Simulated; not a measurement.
**Stack of 1T-CdCl2 under Al2STe, shifted by two thirds of the diagonal in a perpendicular field**

What dipole does a perpendicular field induce in the stack of 1T-CdCl2 under Al2STe, shifted by two thirds of the diagonal, and does the gap follow? A positive field points along +c.

Method: plane-wave DFT, PBEsol-D3(BJ), built-in PAW.

### 1. The starting structure

The cell holds 7 atoms: 2 Cl, 1 Cd, 1 Te, 2 Al and 1 S. Its edges and angles: a = 3.870 Å, b = 3.870 Å, c = 49.810 Å, α = 90.0°, β = 90.0°, γ = 120.0°. Regions: layer 1: 1T-CdCl2, 3 atoms (2 Cl and 1 Cd); layer 2: Al2STe, 4 atoms (1 Te, 2 Al and 1 S). Vacuum lies along c.

### 2. Relaxation

The starting cell is a guess, so the in-plane lattice and the atoms are relaxed first, with the slab cut off from its images along the normal.

Input file input.yaml:

```yaml
crystal:
  lattice:
    - [3.8699, 0.0, 0.0]
    - [-1.93495, 3.3514317101, 0.0]
    - [0.0, 0.0, 49.8100997075]
  atoms:
    - { symbol: Cl, position: [0.6666666667, 0.3333333333, 0.4055402442] }
    - { symbol: Cd, position: [0.0, 0.0, 0.4234969878] }
    - { symbol: Cl, position: [0.3333333333, 0.6666666667, 0.4414537315] }
    - { symbol: Te, position: [0.0, 0.0, 0.5056977306] }
    - { symbol: Al, position: [0.6666666667, 0.3333333333, 0.5339138073] }
    - { symbol: Al, position: [0.6666666667, 0.3333333333, 0.5824983316] }
    - { symbol: S, position: [0.0, 0.0, 0.5944597558] }
  periodic: [true, true, false]
kpoints:
  mp_grid: { grid: [12, 12, 1] }
hamiltonian:
  xc: pbesol
  dispersion: d3bj
scf:
  occupations: { method: fermi_dirac, width: 0.05 }
  convergence: { dr2_threshold: 1.0e-09 }
relax:
  f_tol: 0.004
  max_steps: 90
  cell: {}
output:
  write_potential: true
  write_density: true
  volumetric_format: npy
```

Started as:

```sh
$ dft run input.yaml --threads 4 --pin off --max-ram 6144MiB --backend cpu --events-out ev --progress --plain --runs-dir out
```

Numbers of over 12 decimals in the logs are rounded to 6 here.

Log:

```text
Warning: relax.cell: scf.convergence.dr2_threshold = 1e-9 eV is looser than the 1.85798629968e-10 eV advised for a relaxation that steers and ends on the stress (1e-10 eV for each atom of the cell: 7, times the square of relax.cell.stress_2d_tol = 0.05 N/m over 19.4 Å (the atoms' height at the walk's start and 5 Å past either face), 2.576e-2 GPa, over a crystal's default 0.05). What an SCF threshold leaves in a stress goes as its square root, and in the free energy as the threshold itself, and one threshold admits the most on a small cell: [figures from the program's tests cut] Set scf.convergence.dr2_threshold to 1.85798629968e-10 eV or tighter. [rest of the remark cut]
Engine: dft, aarch64-unknown-linux-gnu
Pseudopotentials: kind: paw
Pseudopotential: Cl, paw, valence charge 7, recommended cutoff 420 eV (normal), Cl.paw
Pseudopotential: Cd, paw, valence charge 20, recommended cutoff 420 eV (normal), Cd.paw
Pseudopotential: Te, paw, valence charge 16, recommended cutoff 420 eV (normal), Te.paw
Pseudopotential: Al, paw, valence charge 3, recommended cutoff 420 eV (normal), Al.paw
Pseudopotential: S, paw, valence charge 6, recommended cutoff 420 eV (normal), S.paw
Functional definition: PBEsol
  exchange = pbesol_x
  correlation = pbesol_c
Crystal: 7 atoms, lattice volume = 646.022 Å³
Basis set: ecut = 420 eV, 12743 PW (Γ), exchange–correlation on 54×54×720 points (8 copies of the dense FFT grid, shifted against one another)
Bands: 38, of which v1, the nominal top of the filled ones, is band 31 counted from 1 (30 counted from 0)
Symmetry: 6 space group operations
Space group: P3m1 (ITA 156), of the structure as read, at distance tolerance 8.6e-5 Å
k-points: 19 of 144 (time reversal used)
Non-local potential: Cl, projectors of the file, l = 0: 2, l = 1: 2, l = 2: 2
Non-local potential: Cd, projectors of the file, l = 0: 3, l = 1: 2, l = 2: 2, l = 3: 1
Non-local potential: Te, projectors of the file, l = 0: 2, l = 1: 2, l = 2: 2, l = 3: 2
Non-local potential: Al, projectors of the file, l = 0: 2, l = 1: 2, l = 2: 1
Non-local potential: S, projectors of the file, l = 0: 2, l = 1: 2, l = 2: 2
PAW form: soft (Blöchl's): semilocal exchange-correlation on the pseudo side does not see the compensation charge
PAW frozen core: Cl, regenerated for the run's functional, and the local potential with it (the file was generated under x = pbe(κ = 0.804, μ = 0.219515), c = pbe(β = 0.066725))
PAW frozen core: Cd, regenerated for the run's functional, and the local potential with it (the file was generated under x = pbe(κ = 0.804, μ = 0.219515), c = pbe(β = 0.066725))
PAW frozen core: Te, regenerated for the run's functional, and the local potential with it (the file was generated under x = pbe(κ = 0.804, μ = 0.219515), c = pbe(β = 0.066725))
PAW frozen core: Al, regenerated for the run's functional, and the local potential with it (the file was generated under x = pbe(κ = 0.804, μ = 0.219515), c = pbe(β = 0.066725))
PAW frozen core: S, regenerated for the run's functional, and the local potential with it (the file was generated under x = pbe(κ = 0.804, μ = 0.219515), c = pbe(β = 0.066725))
PAW one-centre angular grid: Cl, 110 points (default); XC on 64 Gauss nodes
PAW one-centre angular grid: Cd, 590 points (default); XC on 64 Gauss nodes
PAW one-centre angular grid: Te, 590 points (default); XC on 64 Gauss nodes
PAW one-centre angular grid: Al, 110 points (default); XC on 64 Gauss nodes
PAW one-centre angular grid: S, 110 points (default); XC on 64 Gauss nodes
Initial density: superposition of atomic densities (neutral atoms: chi_scale 0, normalization atom), corrected by the library's trained network
Initial wavefunctions: pseudopotential atomic-orbital guess
Functional: x = pbesol(κ = 0.804, μ = 0.123457), c = pbesol(β = 0.046)
SCF iter   1: F=—  HF=-19145.759450 eV  |F-HF|=—  |Δ(HF+E_count)|=         —  Δρ=2.42e-3  dr2=2.22e-1  ethr=1.77e-3  ⟨swp⟩=17.0  Hψ=5598  notcnv=0  defer=7
preconditioner: auto → Resta (q_TF=auto, 1.846 Å⁻¹)  ε∞=1.9  [insulator: Δε(μ)=0.900 eV  Ē_g=10.461 eV  σ=0.050 eV  W_gap=1.00  n_scr=28 (ndim 8)  ℏωp=9.7 eV  f_vac=0.736  D(μ)=0.00/eV (n_scr^D=0)  ε∞_Penn≈1.9  vacuum switching on, ρ_ref=7.9e-3 e/Å³]
SCF iter   2: F=—  HF=-19145.755594 eV  |F-HF|=—  |Δ(HF+E_count)|=   3.86e-3  Δρ=1.84e-3  dr2=3.79e-1  ethr=3.59e-4  ⟨swp⟩=6.0  Hψ=1679  notcnv=0  defer=26
preconditioner: auto → LDOS  [metal: Δε(μ)=0.113 eV  Ē_g=10.159 eV  σ=0.050 eV  W_gap=0.43  n_scr=28 (ndim 8)  ℏωp=9.7 eV  f_vac=0.737  D(μ)=0.66/eV (n_scr^D=6)  β→1.0]
SCF iter   3: F=—  HF=-19145.723328 eV  |F-HF|=—  |Δ(HF+E_count)|=   3.23e-2  Δρ=5.59e-4  dr2=5.79e-3  ethr=3.59e-4  ⟨swp⟩=4.3  Hψ=1165  notcnv=0  defer=29
SCF iter   4: F=—  HF=-19145.724235 eV  |F-HF|=—  |Δ(HF+E_count)|=   9.08e-4  Δρ=3.45e-4  dr2=1.95e-3  ethr=9.34e-6  ⟨swp⟩=3.5  Hψ=1682  notcnv=0  defer=30
SCF iter   5: F=—  HF=-19145.724050 eV  |F-HF|=—  |Δ(HF+E_count)|=   1.86e-4  Δρ=1.41e-4  dr2=2.00e-4  ethr=3.15e-6  ⟨swp⟩=3.0  Hψ=1148  notcnv=0  defer=30
SCF iter   6: F=—  HF=-19145.724125 eV  |F-HF|=—  |Δ(HF+E_count)|=   7.53e-5  Δρ=7.11e-5  dr2=9.47e-5  ethr=3.22e-7  ⟨swp⟩=3.2  Hψ=1578  notcnv=0  defer=30
SCF iter   7: F=—  HF=-19145.724101 eV  |F-HF|=—  |Δ(HF+E_count)|=   2.44e-5  Δρ=3.57e-5  dr2=2.10e-5  ethr=1.53e-7  ⟨swp⟩=2.6  Hψ=1101  notcnv=0  defer=30
SCF iter   8: F=—  HF=-19145.724086 eV  |F-HF|=—  |Δ(HF+E_count)|=   1.44e-5  Δρ=1.02e-5  dr2=2.13e-6  ethr=3.38e-8  ⟨swp⟩=2.9  Hψ=1404  notcnv=0  defer=30
SCF iter   9: F=—  HF=-19145.724136 eV  |F-HF|=—  |Δ(HF+E_count)|=   4.93e-5  Δρ=4.50e-6  dr2=1.72e-7  ethr=3.44e-9  ⟨swp⟩=2.9  Hψ=1531  notcnv=0  defer=30
SCF iter  10: F=—  HF=-19145.724136 eV  |F-HF|=—  |Δ(HF+E_count)|=   1.06e-7  Δρ=1.72e-6  dr2=1.77e-8  ethr=2.78e-10  ⟨swp⟩=3.1  Hψ=1563  notcnv=0  defer=30
SCF iter  11: F=—  HF=-19145.724136 eV  |F-HF|=—  |Δ(HF+E_count)|=   3.45e-8  Δρ=5.12e-7  dr2=1.61e-9  ethr=2.85e-11  ⟨swp⟩=2.9  Hψ=1409  notcnv=0  defer=30
SCF iter  12: F=-19145.724136 eV  HF=-19145.724136 eV  |F-HF|=8.59e-10  |Δ(HF+E_count)|=   1.08e-8  Δρ=1.34e-7  dr2=1.59e-10  ethr=1.61e-12  ⟨swp⟩=10.9  Hψ=5307  notcnv=0
SCF 1 converged in 12 iterations: F = -19145.724136 eV  dr2 = 1.59e-10
  greatest PAW one-centre occupation: 1.000 electrons in one spin orbital (limit 2), on the Cd atom at site 1 (counted from 0), in its partial waves of l = 0
[...]
relax step   5: F+E_penalty+E_count = -19147.84499680 eV  Δ(F+E_penalty+E_count) = -5.492e-2 eV  max|allowed force component| = 7.952e-2 eV/Å  Δτ_max = 0.1930 Å  P = -1.101 N/m  Ω = 624.742 Å³  energy of the carried Pulay correction = +8.883e-4 eV  fix = [c, alpha, beta]  reactions: c -0.000 N/m  (11 SCF iters, accepted)
[...]
relax step   6: F+E_penalty+E_count = -19147.85766431 eV  Δ(F+E_penalty+E_count) = -1.267e-2 eV  max|allowed force component| = 7.212e-2 eV/Å  Δτ_max = 0.1034 Å  P = -0.295 N/m  Ω = 613.861 Å³  energy of the carried Pulay correction = +1.354e-3 eV  fix = [c, alpha, beta]  reactions: c -0.000 N/m  (10 SCF iters, accepted)
[...]
relax step   7: F+E_penalty+E_count = -19147.85870302 eV  Δ(F+E_penalty+E_count) = -1.039e-3 eV  max|allowed force component| = 2.505e-2 eV/Å  Δτ_max = 0.0248 Å  P = +0.091 N/m  Ω = 612.597 Å³  energy of the carried Pulay correction = +1.409e-3 eV  fix = [c, alpha, beta]  reactions: c +0.000 N/m  (9 SCF iters, accepted)
[...]
relax step   8: F+E_penalty+E_count = -19147.85881046 eV  Δ(F+E_penalty+E_count) = -1.074e-4 eV  max|allowed force component| = 4.186e-3 eV/Å  Δτ_max = 0.0076 Å  P = -0.011 N/m  Ω = 612.774 Å³  energy of the carried Pulay correction = +1.401e-3 eV  fix = [c, alpha, beta]  reactions: c -0.000 N/m  (8 SCF iters, accepted)
[...]
relax step   9: F+E_penalty+E_count = -19147.85881589 eV  Δ(F+E_penalty+E_count) = -5.434e-6 eV  max|allowed force component| = 1.771e-4 eV/Å  Δτ_max = 0.0006 Å  P = -0.002 N/m  Ω = 612.697 Å³  energy of the carried Pulay correction = +1.404e-3 eV  fix = [c, alpha, beta]  reactions: c -0.000 N/m  (6 SCF iters, accepted)
Initial wavefunctions: pseudopotential atomic-orbital guess (no wavefunctions were taken with the density)
iter 1 solved again at ethr=1.11e-6 eV; its pass at ethr=3.10e-3 eV (dr2=6.88e-4 eV) is discarded
SCF iter   1: F=—  HF=-19147.857684 eV  |F-HF|=—  |Δ(HF+E_count)|=         —  Δρ=3.10e-5  dr2=1.00e-6  ethr=1.11e-6  ⟨swp⟩=4.5  Hψ=8275  notcnv=0
eigensolver tolerance schedule: the retry pair's looser diagonalisation over-reported the residual by 686.77 of it (diagonalisation noise at 0.33 of the residual, at the tolerance the schedule requests for it); recorded, not acted on — ethr = c·dr2/N_el stays at c = 1.0e-1
preconditioner: auto → Resta (q_TF=auto, 1.862 Å⁻¹)  ε∞=1.9  [insulator: Δε(μ)=0.859 eV  Ē_g=10.339 eV  σ=0.050 eV  W_gap=1.00  n_scr=28 (ndim 8)  ℏωp=10.0 eV  f_vac=0.711  D(μ)=0.00/eV (n_scr^D=0)  ε∞_Penn≈1.9  vacuum switching on, ρ_ref=7.8e-3 e/Å³]
SCF iter   2: F=—  HF=-19147.857706 eV  |F-HF|=—  |Δ(HF+E_count)|=   2.14e-5  Δρ=1.44e-5  dr2=4.84e-7  ethr=1.61e-9  ⟨swp⟩=4.1  Hψ=1993  notcnv=0
SCF iter   3: F=—  HF=-19147.857706 eV  |F-HF|=—  |Δ(HF+E_count)|=   2.65e-7  Δρ=6.42e-6  dr2=6.89e-7  ethr=7.81e-10  ⟨swp⟩=3.1  Hψ=1257  notcnv=0
SCF iter   4: F=—  HF=-19147.857706 eV  |F-HF|=—  |Δ(HF+E_count)|=   2.07e-8  Δρ=2.34e-6  dr2=8.93e-8  ethr=7.81e-10  ⟨swp⟩=2.5  Hψ=833  notcnv=0
SCF iter   5: F=—  HF=-19147.857706 eV  |F-HF|=—  |Δ(HF+E_count)|=   5.73e-9  Δρ=7.07e-7  dr2=1.89e-9  ethr=1.44e-10  ⟨swp⟩=2.4  Hψ=1105  notcnv=0
SCF iter   6: F=-19147.857706 eV  HF=-19147.857706 eV  |F-HF|=7.64e-11  |Δ(HF+E_count)|=   1.19e-9  Δρ=2.88e-7  dr2=2.57e-10  ethr=1.61e-12  ⟨swp⟩=17.0  Hψ=5940  notcnv=0
SCF 10 converged in 6 iterations: F = -19147.857706 eV  dr2 = 2.57e-10
relax step  10: F+E_penalty+E_count = -19147.85770587 eV  Δ(F+E_penalty+E_count) = +1.110e-3 eV  max|allowed force component| = 2.353e-4 eV/Å  Δτ_max = 0.0000 Å  P = -0.012 N/m  Ω = 612.697 Å³  fix = [c, alpha, beta]  reactions: c -0.000 N/m  stress off target by 1.21e-2 N/m on what of the cell is left free  SCF on the basis re-selected at this cell (its energy is not comparable with the rows above)  (6 SCF iters)
basis re-selected at this cell: Δ(F+E_penalty+E_count) = +1.110e-3 eV, ΔP = -0.011 N/m vs the last step (what re-selecting the basis moved, of the pressure what is left beyond the Pulay correction that the steps carried, after the strain that the cell walked since its last selection, with what the two solves' SCF thresholds leave and, on support functions, any second-order correction that the steps lacked; it is no m [...]
WARN: The output density's exchange-correlation potential varies sharply where the density is thin. Do not read a vacuum level from v_tot or v_xc, or from such a field of the output density. On a cell that repeats whose density bears no net charge and no dipole along the vacuum's axis use v_es (v_loc + v_h of the components); under efield.dipole_correction with no amplitude use v_es + v_field, which holds any externa [...]
SCF converged after 6 iterations
Free energy (F): -19147.857706 eV
Harris-Foulkes:  -19147.857706 eV  (|F-HF|=7.64e-11)
Internal energy: -19147.857697 eV  (E = F + TS)
E sigma→0 (E₀):  -19147.857702 eV
Entropy (-TS):   -0.000008 eV (-0.001 meV/atom)
Fermi energy:    -4.403353 eV
--- Per-component energies (eV) ---
  E_band       = -1567.304164
  E_kinetic    = 1159.641480
  E_local      = -247411.006120  (includes V_loc(G=0)·N_el)
  E_nonlocal   = -161.140721
  E_hartree    = 123243.327513
  E_xc         = -684.046128
  E_vxc        = -711.474110  (∫ρ·V_xc dr)
  E_paw        = -11377.905596  (= ΣΔE_a)
  E_vpaw       = -929.980061  (= ΣTr[D̂ρ^β])
  E_aug_tail   = 0.000027  (compensation charges beyond the density's cutoff)
  E_ewald      = 116083.759624
  E_disp       = -1.461641  (pairwise vdW)
  E_core_change = 0.973866  (= ΣΔE_core)
  E_smearing   = -0.000008  (= −TS)
  E_closure    = -0.000000  (closes the sum)
  Σ components = -19147.857706   (vs F -19147.857706, Δ=0.00e0)
--- Forces (eV/Å), atoms counted from 1 ---
  atom   1  Cl     0.00000000     0.00000000    -0.00018150
  atom   2  Cd     0.00000000     0.00000000    -0.00013465
  atom   3  Cl    -0.00000000    -0.00000000     0.00023486
  atom   4  Te    -0.00000000     0.00000000    -0.00012719
  atom   5  Al     0.00000000     0.00000000     0.00016767
  atom   6  Al     0.00000000     0.00000000    -0.00002310
  atom   7  S     -0.00000000    -0.00000000     0.00006084
  max |Σ_I F_I| component: 3.06e-6 eV/Å
--- 2D stress c σ (N/m, compression-positive) ---
       -0.012118       0.000000       0.000000
        0.000000      -0.012118       0.000000
        0.000000       0.000000      -0.000000
  P = ½ c Tr σ = -0.0121 N/m
--- Band table (eV; the first three rows and the last of 19) ---
  k-point 0: bands = [... 27 lower, -7.6914, -5.9572, -4.8146, -4.8146, -3.8834, -3.2301, -1.8743, -1.0324, ... 3 higher]
  k-point 1: bands = [... 27 lower, -7.7646, -5.8882, -5.4568, -4.9775, -3.6678, -2.9255, -1.6153, -1.3521, ... 3 higher]
  k-point 2: bands = [... 27 lower, -7.9510, -6.7328, -5.7449, -5.3573, -3.2473, -2.5677, -1.7848, -1.0458, ... 3 higher]
  k-point 18: bands = [... 27 lower, -8.3367, -8.0058, -6.9356, -6.7510, -3.8172, -2.5458, -1.8672, -1.4976, ... 3 higher]
  the weakly bound empty levels are not read free of the cell's end (no_gap_told)
--- Relaxed structure (9 steps of the walk, 9 accepted, 1 SCFs on fresh bases) ---
  F+E_penalty+E_count = -19147.85770587 eV   max|allowed force component| = 2.353e-4 eV/Å   (the final SCF, on the basis selected at the relaxed cell)
  cell:  # Å, volume = 612.6968 Å³
    - [3.768763, -7.485676706295954e-18, 0]
    - [-1.884381, 3.263844, 0]
    - [0, 0, 49.8100997075]
  atoms:
    - { symbol: Cl, position: [0.666667, 0.333333, 0.387713] }
    - { symbol: Cd, position: [-4.083717578739547e-17, -4.2294210461295183e-17, 0.416814] }
    - { symbol: Cl, position: [0.333333, 0.666667, 0.445738] }
    - { symbol: Te, position: [-4.8937257266499305e-17, -4.2294210461295264e-17, 0.507518] }
    - { symbol: Al, position: [0.666667, 0.333333, 0.535855] }
    - { symbol: Al, position: [0.666667, 0.333333, 0.587117] }
    - { symbol: S, position: [-5.848842033196389e-17, -4.2294210461295264e-17, 0.606306] }
```

Wall time 2.4 min (4 threads of Arm Neoverse V1, shared host); peak memory 1.2 GiB; 9.3 min of CPU time.

Relaxation path:

| step | energy less that of the first step (eV) | largest force component (eV/Å) | volume (Å³) |
| --- | --- | --- | --- |
| 1 | 0.0000 | 3.8825 | 646.02 |
| 2 | -1.3593 | 2.0187 | 653.42 |
| 3 | -1.9352 | 0.7142 | 647.66 |
| 4 | -2.0659 | 0.1988 | 637.15 |
| 5 | -2.1209 | 0.0795 | 624.74 |
| 6 | -2.1335 | 0.0721 | 613.86 |
| 7 | -2.1346 | 0.0250 | 612.60 |
| 8 | -2.1347 | 0.0042 | 612.77 |
| 9 | -2.1347 | 0.0002 | 612.70 |
| 10* | -2.1336 | 0.0002 | 612.70 |

Relaxation steps marked * repeat the geometry before them on a plane-wave basis chosen anew for their cell, so energy and pressure can jump there.

Forces are held to the 6 operations that the run works with; a distortion that breaks them can't arise in this run.

| cell as run | before | after | change |
| --- | --- | --- | --- |
| a (Å) | 3.870 | 3.769 | -2.6 % |
| b (Å) | 3.870 | 3.769 | -2.6 % |

The atoms that moved most (Å, along periodic axes as changes of fractional coordinates times the final cell, across vacuum about the mean position):

| atom | dx | dy | dz | length |
| --- | --- | --- | --- | --- |
| Cl1 | 0.000 | 0.000 | -0.888 | 0.888 |
| S7 | 0.000 | 0.000 | 0.590 | 0.590 |
| Cd2 | 0.000 | 0.000 | -0.333 | 0.333 |
| Al6 | 0.000 | 0.000 | 0.230 | 0.230 |
| Cl3 | 0.000 | 0.000 | 0.213 | 0.213 |
| Al5 | 0.000 | 0.000 | 0.097 | 0.097 |
| Te4 | 0.000 | 0.000 | 0.091 | 0.091 |

The lattice constant a goes from 3.870 to 3.769 Å.

[end of part 1 of 3]

[Logs are printed without paths, hosts, clocks, repeated set-up lines and the standing remarks that a program may print on its own settings, such as how far it seeks lower states.]

[Hosts, paths, dates, database ids (printed as entryN), source tags and the programs' standing remarks are cut or masked in the printed files.]

[Maps of the electrostatic potential energy from the program leave out the sawtooth potential of an applied field or a dipole correction, so their vacuum need not be flat; planar profiles and work functions include it.]
